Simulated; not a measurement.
## Simulated STM of Cr monolayer on Al(100), started antiferromagnetic: cost of one run

Plane-wave DFT, RPBE, built-in PAW; Tersoff-Hamann images, but for the change named below. The cell holds 10 atoms.

Input file input.yaml:

```yaml
crystal:
  lattice:
    - [4.05, 0.0, 0.0]
    - [0.0, 4.05, 0.0]
    - [0.0, 0.0, 25.1]
  atoms:
    - { symbol: Al, position: [0.0, 0.0, 0.3386454183] }
    - { symbol: Al, position: [0.5, 0.5, 0.3386454183] }
    - { symbol: Al, position: [0.0, 0.5, 0.4193227092] }
    - { symbol: Al, position: [0.5, 0.0, 0.4193227092] }
    - { symbol: Al, position: [0.0, 0.0, 0.5026893476] }
    - { symbol: Al, position: [0.5, 0.5, 0.5026893487] }
    - { symbol: Al, position: [0.0, 0.5, 0.5855016071] }
    - { symbol: Al, position: [0.5, 0.0, 0.5855016071] }
    - { symbol: Cr, position: [0.0, 0.0, 0.6584416632], spin: 3.0 }
    - { symbol: Cr, position: [0.5, 0.5, 0.6584416406], spin: -3.0 }
magnetization:
  spin_polarized: true
kpoints:
  mp_grid: { grid: [16, 16, 1] }
hamiltonian:
  xc: rpbe
scf:
  occupations: { method: fermi_dirac, width: 0.05 }
  convergence: { dr2_threshold: 1.0e-09 }
  n_extra_bands: 22
efield:
  axis: 3
  dipole_correction: true
  ramp_position: 0.97
  ramp_width: 0.06
output:
  band_densities: [{ e_range: [-1.0, 0] }, { e_range: [0, 1.0] }]
  write_potential: true
  write_density: true
  volumetric_format: npy
```

Command:

```console
dft run input.yaml --threads 4 --pin off --max-ram 6144MiB --backend cpu --events-out ev --progress --plain --runs-dir out
```

The cutoff in use is 420 eV. For reference, a run of the same kind (10 atoms, 66 k-points, 48 bands, 8,099 plane waves and two spins; 13 SCF cycles) took 2 min and 2.9 GiB on the same hardware.

Q: Estimate wall time and peak memory on 4 threads of Arm Neoverse V1, shared host.

A cutoff of 420 eV is a sphere of radius 10.5 Å⁻¹, so a cell of 412 Å³ holds about V·G³/6π² = 8,046 plane waves. Symmetry cuts the 16×16×1 mesh from 256 to 45 points. The run has 45 k-points, 48 bands, 8,099 plane waves and two spins. Taking the work of a cycle as k-points × spins × bands × plane waves, that is 0.68 times the reference, or 83 s at the reference's 13 cycles. The run needed 14 SCF cycles, which makes it about 89 s. One copy of the wavefunctions takes 0.52 GiB at 16 bytes a coefficient, against 0.76 GiB in the reference; grids, projectors and work arrays come on top. Measured: about 87 s, with a peak of 2.2 GiB. The estimate holds within 25 %.

[Logs are printed without paths, hosts, clocks, repeated set-up lines and the standing remarks that a program may print on its own settings, such as how far it seeks lower states.]

[Hosts, paths, dates, database ids (printed as entryN), source tags and the programs' standing remarks are cut or masked in the printed files.]
